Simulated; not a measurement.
# Changed inputs in constrained RPA: MoI2 (1T sheet)

What does U in MoI2 (1T sheet) depend on besides the window?

Method: constrained RPA on PBE, plane waves, PAW.

### 1. Set-up

The cell holds 3 atoms: 1 Mo and 2 I. Its edges and angles: a = 3.762 Å, b = 3.762 Å, c = 30.818 Å, α = 90.0°, β = 90.0°, γ = 120.0°. Vacuum lies along c.

The structure was relaxed with PBE. The structure was generated from a model, not taken from a measurement. The runs that relaxed it are not among those shown. The program's search for lower electronic states was switched off, so nothing shows that the state found is the lowest. Spin-orbit coupling is left out unless a step names it. The default PAW set here is soft_2. Its files were made with PBE. The Coulomb interaction is cut off across the vacuum.

### 2. Base: Mo t2g, bands v2 to c1, 6×6×1 mesh, medium accuracy

Constrained RPA screens the interaction with every transition except those inside the target bands, which a later many-body model would treat itself.

input.yaml reads:

```yaml
crystal:
  lattice:
    - [0.0, 2.66001038, 2.66001038]
    - [2.66001038, -2.66001038, 0.0]
    - [17.79295725, 17.79295725, -17.79295725]
  atoms:
    - { symbol: Mo, position: [0.0, 0.0, 0.3165189061] }
    - { symbol: I, position: [0.3333333333, 0.6666666667, 0.3739443148] }
    - { symbol: I, position: [0.6666666667, 0.3333333333, 0.2590934973] }
  periodic: [true, true, false]
kpoints:
  mp_grid: { grid: [6, 6, 1] }
hamiltonian:
  xc: pbe
scf:
  occupations: { method: gaussian, width: 0.08 }
  n_extra_bands: 19
  max_iter: 150
  lower_state_search: "off"
output:
  crpa:
    kmesh: [6, 6, 1]
    target_bands: [v2, c1]
    projections: [{ species: Mo, l: d, shell: 4, orbitals: [dxz, dyz, dxy] }]
  local_orbitals:
    kmesh: [12, 12, 1]
    orbitals: [{ species: Mo, l: d, shell: 4, orbitals: [dxz, dyz, dxy] }]
    window: { bands: [v2, c1] }
    seedname: lo
```

Launch:

```console
dft run input.yaml --threads 4 --pin off --max-ram 14745MiB --backend cpu --events-out ev --progress --plain --runs-dir out
```

Numbers of over 12 decimals in the logs are rounded to 6 here.

Output:

```text
scf.n_extra_bands = 19 over 24 filled bands (N_el = 48.0): the run solves 43 bands
Engine: dft, aarch64-unknown-linux-gnu
Pseudopotentials: kind: paw
Pseudopotential: Mo, paw, valence charge 14, recommended cutoff 420 eV (normal), Mo.paw
Pseudopotential: I, paw, valence charge 17, recommended cutoff 420 eV (normal), I.paw
Functional definition: PBE
  parameter kappa = 0.804
  parameter beta = 0.066725
  exchange = pbe_x(kappa = kappa, mu = beta*pi^2/3)
  correlation = pbe_c(beta = beta)
Crystal: 3 atoms, lattice volume = 377.690 Å³
Basis set: ecut = 420 eV, 7399 PW (Γ)
Bands: 43, of which v1, the nominal top of the filled ones, is band 24 counted from 1 (23 counted from 0)
Symmetry: 12 space group operations
Space group: P-3m1 (ITA 164), of the structure as read, at distance tolerance 7.2e-5 Å
k-points: 7 of 36
Non-local potential: Mo, projectors of the file, l = 0: 3, l = 1: 2, l = 2: 2, l = 3: 1
Non-local potential: I, projectors of the file, l = 0: 2, l = 1: 2, l = 2: 2, l = 3: 2
PAW form: soft (Blöchl's): semilocal exchange-correlation on the pseudo side does not see the compensation charge
PAW one-centre angular grid: Mo, 590 points (default); XC on 64 Gauss nodes
PAW one-centre angular grid: I, 590 points (default); XC on 64 Gauss nodes
Initial density: superposition of atomic densities (neutral atoms: chi_scale 0, normalization atom), corrected by the library's trained network
Initial wavefunctions: pseudopotential atomic-orbital guess
Functional: x = pbe(κ = 0.804, μ = 0.219515), c = pbe(β = 0.066725)
SCF iter   1: F=—  HF=-19980.950147 eV  |F-HF|=—  |Δ(HF+E_count)|=         —  Δρ=2.64e-3  dr2=6.50e-2  ethr=1.77e-3  ⟨swp⟩=12.4  Hψ=2200  notcnv=0  defer=60
preconditioner: auto → LDOS  [insulator: Δε(μ)=0.118 eV  Ē_g=11.738 eV  σ=0.080 eV  W_gap=0.69  n_scr=24 (ndim 8)  ℏωp=8.5 eV  f_vac=0.755  D(μ)=3.99/eV (n_scr^D=12)  ε∞_Penn≈1.5  β→1.0]
SCF iter   2: F=—  HF=-19980.945595 eV  |F-HF|=—  |Δ(HF+E_count)|=   4.55e-3  Δρ=2.00e-3  dr2=1.44e-2  ethr=1.35e-4  ⟨swp⟩=3.7  Hψ=604  notcnv=0  defer=86
SCF iter   3: F=—  HF=-19980.942002 eV  |F-HF|=—  |Δ(HF+E_count)|=   3.59e-3  Δρ=7.29e-4  dr2=2.17e-3  ethr=2.99e-5  ⟨swp⟩=2.6  Hψ=429  notcnv=0  defer=86
SCF iter   4: F=—  HF=-19980.941590 eV  |F-HF|=—  |Δ(HF+E_count)|=   4.11e-4  Δρ=1.83e-4  dr2=1.72e-4  ethr=4.52e-6  ⟨swp⟩=3.9  Hψ=467  notcnv=0  defer=86
SCF iter   5: F=—  HF=-19980.941591 eV  |F-HF|=—  |Δ(HF+E_count)|=   8.35e-7  Δρ=5.25e-5  dr2=2.14e-5  ethr=3.59e-7  ⟨swp⟩=3.3  Hψ=348  notcnv=0  defer=86
SCF iter   6: F=—  HF=-19980.941593 eV  |F-HF|=—  |Δ(HF+E_count)|=   1.53e-6  Δρ=1.88e-5  dr2=9.13e-7  ethr=4.45e-8  ⟨swp⟩=2.9  Hψ=486  notcnv=0  defer=86
SCF iter   7: F=-19980.941594 eV  HF=-19980.941594 eV  |F-HF|=1.37e-7  |Δ(HF+E_count)|=   9.52e-7  Δρ=3.70e-6  dr2=4.93e-8  ethr=2.08e-10  ⟨swp⟩=23.1  Hψ=2530  notcnv=0
SCF 1 converged in 7 iterations: F = -19980.941594 eV  dr2 = 4.93e-8
[...]
NSCF: frozen V_eff on 22 k-points
NSCF: frozen V_eff on 7 k-points
[...]
cRPA screening: q 1/36
cRPA screening: q 2/36
cRPA screening: q 8/36 (q-point 3)
cRPA screening: q 14/36 (q-point 4)
cRPA screening: q 17/36 (q-point 8)
cRPA screening: q 23/36 (q-point 9)
cRPA screening: q 35/36 (q-point 15)
SCF converged after 7 iterations
Free energy (F): -19980.941594 eV
Harris-Foulkes:  -19980.941594 eV  (|F-HF|=1.37e-7)
Internal energy: -19980.930471 eV  (E = F + TS)
E sigma→0 (E₀):  -19980.936032 eV
Entropy (-TS):   -0.011123 eV (-3.708 meV/atom)
Fermi energy:    -3.668183 eV
--- Per-component energies (eV) ---
  E_band       = -1554.608856
  E_kinetic    = 819.554988
  E_local      = -104792.881275  (includes V_loc(G=0)·N_el)
  E_nonlocal   = -35.536427
  E_hartree    = 51958.587569
  E_xc         = -438.025860
  E_vxc        = -484.204382  (∫ρ·V_xc dr)
  E_paw        = -12835.172717  (= ΣΔE_a)
  E_vpaw       = -978.717971  (= ΣTr[D̂ρ^β])
  E_aug_tail   = 0.000017  (compensation charges beyond the density's cutoff)
  E_ewald      = 45342.543235
  E_smearing   = -0.011123  (= −TS)
  E_closure    = 0.000000  (closes the sum)
  Σ components = -19980.941594   (vs F -19980.941594, Δ=0.00e0)
--- Band table (eV; the first three rows and the last of 7) ---
  k-point 0: bands = [... 20 lower, -5.5165, -5.5165, -4.8062, -4.6506, -4.6506, -2.1954, -2.1954, -1.0363, ... 15 higher]
  k-point 1: bands = [... 20 lower, -7.0274, -6.1952, -4.9053, -4.1043, -4.0274, -2.8325, -2.3216, -0.4092, ... 15 higher]
  k-point 2: bands = [... 20 lower, -7.5263, -6.6712, -5.3367, -3.6084, -3.5527, -2.2705, -2.2282, -0.0481, ... 15 higher]
  k-point 6: bands = [... 20 lower, -8.0762, -8.0762, -3.8310, -3.8154, -3.8154, -2.2912, -2.2912, 0.0961, ... 15 higher]
  the weakly bound empty levels are not read free of the cell's end (no_gap_told)
--- cRPA (band scheme, projected local orbitals): target bands 23..25 (1-based), 3 Wannier function(s), 6×6×1 mesh, 50 bands' worth read of 55 solved, ecut_chi 136.0 eV, v(q+G=0) probe_charge, pair densities all_electron ---
  bands read: the sum over 50 bands ends inside a degenerate multiplet in 3 slots, whose members it reads at an even weight; the widest, k=0: bands 50 to 51 (counted from 1) at 1/2 each
  χ-basis size per q: N_G = 1326..1415
  window electrons = 4.0000, filled by tetrahedron_uncorrected; constrained ε̄⁻¹(q = 0, 0) head = 0.521947; min gauge Gram eig = 0.6826
  Kanamori averages over each shell's own Wannier functions (sites counted from 0, functions from 1):
    Site 0, 4D, 3 of 5 d orbitals (Wannier functions 1, 2, 3; wannier90's mr 2, 3, 5):
      screened: U = 2.5133 eV, U' = 1.9437 eV, J = 0.2630 eV
      screened, to within: U = 9.3e-3 eV, U' = 9.3e-3 eV, J = 9.0e-4 eV
      bare: V = 10.7000 eV, V' = 9.8730 eV, J = 0.3880 eV
  Hermiticity witness max|P − P†| over intra, direct and exchange elements: 8.88e-15 eV (screened), 1.88e-17 eV (bare)
  Reality witness max|Im| over intra, direct and exchange elements: 8.56e-17 eV (screened), 1.53e-17 eV (bare)
```

Run time: 4.4 min. Hardware: 4 threads of Arm Neoverse V1, shared host; peak memory 2 GiB; 17 min of CPU time.

The column dr2 measures how far the density is from self-consistency, as an energy; F and HF (Harris–Foulkes) agree once it is small.

Numbers from this step:

| Quantity | Value |
| --- | --- |
| U | 2.513 eV |
| U prime (inter-orbital) | 1.944 eV |
| J | 0.2630 eV |
| bare V | 10.70 eV |
| bare J | 0.3880 eV |
| stated bound on U | 0.009236 eV |
| U over bare V | 0.2349 |
| electrons in the window | 4.000 |
| head of the constrained inverse dielectric matrix | 0.5219 |
| least eigenvalue of the projection's overlap | 0.6826 |
| target functions | 3 |
| bands in the sums | 50 |
| r.m.s. miss of the model bands | 0.004602 eV |
| width of the target bands | 2.379 eV |
| weight of the projected orbitals in the window | 0.8494 |

On the Mo t2g shell, screening brings the on-site interaction from 10.7 eV down to U = 2.51 eV.

### 3. Changed: 3×3×1 mesh

input.yaml, as its differences from that of step 2:

```diff
@@ -21,9 +21,4 @@
   crpa:
-    kmesh: [6, 6, 1]
+    kmesh: [3, 3, 1]
     target_bands: [v2, c1]
     projections: [{ species: Mo, l: d, shell: 4, orbitals: [dxz, dyz, dxy] }]
-  local_orbitals:
-    kmesh: [12, 12, 1]
-    orbitals: [{ species: Mo, l: d, shell: 4, orbitals: [dxz, dyz, dxy] }]
-    window: { bands: [v2, c1] }
-    seedname: lo
```

Output:

```text
[...]
Crystal: 3 atoms, lattice volume = 377.690 Å³
Basis set: ecut = 420 eV, 7399 PW (Γ)
Bands: 43, of which v1, the nominal top of the filled ones, is band 24 counted from 1 (23 counted from 0)
[... 1 set-up line as in the run before ...]
[...]
k-points: 7 of 36
[...]
SCF iter   1: F=—  HF=-19980.950147 eV  |F-HF|=—  |Δ(HF+E_count)|=         —  Δρ=2.64e-3  dr2=6.50e-2  ethr=1.77e-3  ⟨swp⟩=12.4  Hψ=2200  notcnv=0  defer=60
[...]
SCF iter   7: F=-19980.941594 eV  HF=-19980.941594 eV  |F-HF|=1.37e-7  |Δ(HF+E_count)|=   9.52e-7  Δρ=3.70e-6  dr2=4.93e-8  ethr=2.08e-10  ⟨swp⟩=23.1  Hψ=2530  notcnv=0
SCF 1 converged in 7 iterations: F = -19980.941594 eV  dr2 = 4.93e-8
[...]
NSCF: frozen V_eff on 3 k-points
[...]
cRPA screening: q 1/9
cRPA screening: q 2/9
cRPA screening: q 8/9 (q-point 5)
SCF converged after 7 iterations
Free energy (F): -19980.941594 eV
[...]
Internal energy: -19980.930471 eV  (E = F + TS)
E sigma→0 (E₀):  -19980.936032 eV
Entropy (-TS):   -0.011123 eV (-3.708 meV/atom)
Fermi energy:    -3.668183 eV
[...]
--- Band table (eV; the first three rows and the last of 7) ---
  k-point 0: bands = [... 20 lower, -5.5165, -5.5165, -4.8062, -4.6506, -4.6506, -2.1954, -2.1954, -1.0363, ... 15 higher]
  k-point 1: bands = [... 20 lower, -7.0274, -6.1952, -4.9053, -4.1043, -4.0274, -2.8325, -2.3216, -0.4092, ... 15 higher]
  k-point 2: bands = [... 20 lower, -7.5263, -6.6712, -5.3367, -3.6084, -3.5527, -2.2705, -2.2282, -0.0481, ... 15 higher]
  k-point 6: bands = [... 20 lower, -8.0762, -8.0762, -3.8310, -3.8154, -3.8154, -2.2912, -2.2912, 0.0961, ... 15 higher]
  the weakly bound empty levels are not read free of the cell's end (no_gap_told)
[...]
χ-basis size per q: N_G = 1344..1415
[...]
Site 0, 4D, 3 of 5 d orbitals (Wannier functions 1, 2, 3; wannier90's mr 2, 3, 5):
      screened: U = 2.8820 eV, U' = 2.3002 eV, J = 0.2714 eV
      screened, to within: U = 1.3e-2 eV, U' = 1.3e-2 eV, J = 9.3e-4 eV
      bare: V = 11.0490 eV, V' = 10.2069 eV, J = 0.4002 eV
[...]
```

Wall time 63 s (4 threads); peak memory 1.9 GiB.

This step gave:

- U: 2.882 eV
- U prime (inter-orbital): 2.300 eV
- J: 0.2714 eV
- bare V: 11.05 eV
- bare J: 0.4002 eV
- stated bound on U: 0.01290 eV
- U over bare V: 0.2608
- electrons in the window: 4.000
- head of the constrained inverse dielectric matrix: 0.5797
- least eigenvalue of the projection's overlap: 0.7763
- target functions: 3
- bands in the sums: 50
- width of the target bands: 2.379 eV
- weight of the projected orbitals in the window: 0.8494

On the Mo t2g shell, screening brings the on-site interaction from 11.0 eV down to U = 2.88 eV.

### 4. Changed: sums over states

input.yaml, as its differences from that of step 3:

```diff
@@ -21,4 +21,7 @@
   crpa:
-    kmesh: [3, 3, 1]
+    kmesh: [6, 6, 1]
     target_bands: [v2, c1]
     projections: [{ species: Mo, l: d, shell: 4, orbitals: [dxz, dyz, dxy] }]
+    accuracy: sum_over_states
+    n_empty_bands: 24
+    ecut_chi: 250
```

Output:

```text
[...]
Crystal: 3 atoms, lattice volume = 377.690 Å³
Basis set: ecut = 420 eV, 7399 PW (Γ)
Bands: 43, of which v1, the nominal top of the filled ones, is band 24 counted from 1 (23 counted from 0)
[... 1 set-up line as in the run before ...]
[...]
k-points: 7 of 36
[...]
χ-basis size per q: N_G = 3365..3441
[...]
U and J over all bands: no bound (output.crpa.accuracy: sum_over_states); those below are of the sums over the bands read on the sphere of ecut_chi, with what the atoms add
[...]
Site 0, 4D, 3 of 5 d orbitals (Wannier functions 1, 2, 3; wannier90's mr 2, 3, 5):
      screened: U = 2.6789 eV, U' = 2.0072 eV, J = 0.3034 eV
      bare: V = 10.7000 eV, V' = 9.8730 eV, J = 0.3880 eV
[...]
[key lines of the parts left out:]
SCF converged after 7 iterations
Free energy (F): -19980.941594 eV
Fermi energy:    -3.668183 eV
```

Elapsed: 48 s, on 4 threads; peak memory 1.4 GiB.

This variant gives U = 2.68 eV against 2.51 eV. It is a finite sum over empty states with no bound on its error and stays out of the table below.

### 5. Changed: accuracy low

input.yaml, as its differences from that of step 4:

```diff
@@ -24,4 +24,2 @@
     projections: [{ species: Mo, l: d, shell: 4, orbitals: [dxz, dyz, dxy] }]
-    accuracy: sum_over_states
-    n_empty_bands: 24
-    ecut_chi: 250
+    accuracy: low
```

Output:

```text
[...]
Crystal: 3 atoms, lattice volume = 377.690 Å³
Basis set: ecut = 420 eV, 7399 PW (Γ)
Bands: 43, of which v1, the nominal top of the filled ones, is band 24 counted from 1 (23 counted from 0)
[... 1 set-up line as in the run before ...]
[...]
k-points: 7 of 36
[...]
the weakly bound empty levels are not read free of the cell's end (no_gap_told)
[...]
χ-basis size per q: N_G = 1326..1415
[...]
Site 0, 4D, 3 of 5 d orbitals (Wannier functions 1, 2, 3; wannier90's mr 2, 3, 5):
      screened: U = 2.4980 eV, U' = 1.9321 eV, J = 0.2610 eV
      screened, to within: U = 7.3e-2 eV, U' = 7.3e-2 eV, J = 7.3e-3 eV
      bare: V = 10.7000 eV, V' = 9.8730 eV, J = 0.3880 eV
[...]
[key lines of the parts left out:]
SCF converged after 7 iterations
Free energy (F): -19980.941594 eV
Fermi energy:    -3.668183 eV
```

Wall time 2.9 min (4 threads); peak memory 2 GiB; 11 min of CPU time.

This step gave:

```
U                                                 : 2.498 eV
U prime (inter-orbital)                           : 1.932 eV
J                                                 : 0.2610 eV
bare V                                            : 10.70 eV
bare J                                            : 0.3880 eV
stated bound on U                                 : 0.07219 eV
U over bare V                                     : 0.2335
electrons in the window                           : 4.000
head of the constrained inverse dielectric matrix : 0.5219
least eigenvalue of the projection's overlap      : 0.6826
target functions                                  : 3
bands in the sums                                 : 50
width of the target bands                         : 2.379 eV
weight of the projected orbitals in the window    : 0.8494
```

On the Mo t2g shell, screening brings the on-site interaction from 10.7 eV down to U = 2.50 eV.

### 6. Changed: strain +1.5%

The cell differs from the one that the last finished run ended in (a 3.762 → 3.818 Å, b 3.762 → 3.818 Å).

input.yaml, the sections that differ from step 5:

```yaml
crystal:
  lattice:
    - [0.0, 2.6999105357, 2.6999105357]
    - [2.6999105357, -2.6999105357, 0.0]
    - [17.79295725, 17.79295725, -17.79295725]
  atoms:
    - { symbol: Mo, position: [0.0, 0.0, 0.3165189061] }
    - { symbol: I, position: [0.3333333333, 0.6666666667, 0.3739443148] }
    - { symbol: I, position: [0.6666666667, 0.3333333333, 0.2590934973] }
  periodic: [true, true, false]
output:
  crpa:
    kmesh: [6, 6, 1]
    target_bands: [v2, c1]
    projections: [{ species: Mo, l: d, shell: 4, orbitals: [dxz, dyz, dxy] }]
  local_orbitals:
    kmesh: [12, 12, 1]
    orbitals: [{ species: Mo, l: d, shell: 4, orbitals: [dxz, dyz, dxy] }]
    window: { bands: [v2, c1] }
    seedname: lo
# kpoints, hamiltonian, scf: as in step 5
```

Output:

```text
[...]
Crystal: 3 atoms, lattice volume = 389.106 Å³
Basis set: ecut = 420 eV, 7603 PW (Γ)
Bands: 43, of which v1, the nominal top of the filled ones, is band 24 counted from 1 (23 counted from 0)
[... 1 set-up line as in the run before ...]
[...]
k-points: 7 of 36
[...]
the weakly bound empty levels are not read free of the cell's end (no_gap_told)
[...]
χ-basis size per q: N_G = 1374..1427
[...]
Site 0, 4D, 3 of 5 d orbitals (Wannier functions 1, 2, 3; wannier90's mr 2, 3, 5):
      screened: U = 2.5654 eV, U' = 1.9853 eV, J = 0.2680 eV
      screened, to within: U = 9.7e-3 eV, U' = 9.7e-3 eV, J = 9.1e-4 eV
      bare: V = 10.8363 eV, V' = 9.9962 eV, J = 0.3958 eV
[...]
[key lines of the parts left out:]
SCF converged after 8 iterations
Free energy (F): -19980.928521 eV
Fermi energy:    -3.719838 eV
```

Wall time 4.5 min (4 threads); peak memory 2.1 GiB.

This step gave:

```yaml
u: 2.565 eV
u_prime_inter_orbital: 1.985 eV
j: 0.2680 eV
bare_v: 10.84 eV
bare_j: 0.3958 eV
stated_bound_on_u: 0.009690 eV
u_over_bare_v: 0.2367
electrons_in_the_window: 4.000
head_of_the_constrained_inverse_dielectric_matrix: 0.5324
least_eigenvalue_of_the_projection_s_overlap: 0.7039
target_functions: 3
bands_in_the_sums: 50
r_m_s_miss_of_the_model_bands: 0.003204 eV
width_of_the_target_bands: 2.199 eV
weight_of_the_projected_orbitals_in_the_window: 0.8601
```

On the Mo t2g shell, screening brings the on-site interaction from 10.8 eV down to U = 2.57 eV.

### 7. Side by side

Times are wall times on 4 threads of Arm Neoverse V1, shared host, good to a factor of about two.

| run | bare V (eV) | U (eV) | J (eV) | bound on U (eV) | width (eV) | time |
| --- | --- | --- | --- | --- | --- | --- |
| target window | 10.70 | 2.513 | 0.263 | 0.0092 | 2.38 | 4.4 min |
| 3×3×1 mesh | 11.05 | 2.882 | 0.271 | 0.0129 | 2.38 | 63 s |
| accuracy low | 10.70 | 2.498 | 0.261 | 0.0722 | 2.38 | 2.9 min |
| strain +1.5% | 10.84 | 2.565 | 0.268 | 0.0097 | 2.20 | 4.5 min |

### 8. Results

| Property | Result |
| --- | --- |
| target window | U 2.51 eV, J 0.26 eV |
| 3×3×1 mesh | U 2.88 eV, J 0.27 eV |
| accuracy low | U 2.50 eV, J 0.26 eV |
| strain +1.5% | U 2.57 eV, J 0.27 eV |

What this shows: 3×3×1 mesh moves U by +0.37 eV at 0.23 times the time. Accuracy low moves U by −0.02 eV (within the solver's bounds, for the mean over orbitals). Strain +1.5% moves U by +0.05 eV. The printed bound covers the solver alone, not the mesh, and no denser mesh than the base was run. The parent state is non-magnetic and the interaction static (zero frequency); U depends on the window and the orbitals, so it belongs to this model alone.

[Paths, hosts, dates, memory and timing lines, banners, echoed tables and standing remarks are left out of the program output.]

[Logs are printed without paths, hosts, clocks, repeated set-up lines and the standing remarks that a program may print on its own settings, such as how far it seeks lower states.]

[Runs of the session that timed out or met a known fault of the program may be left out.]

[Hosts, paths, dates, database ids (printed as entryN), source tags and the programs' standing remarks are cut or masked in the printed files.]
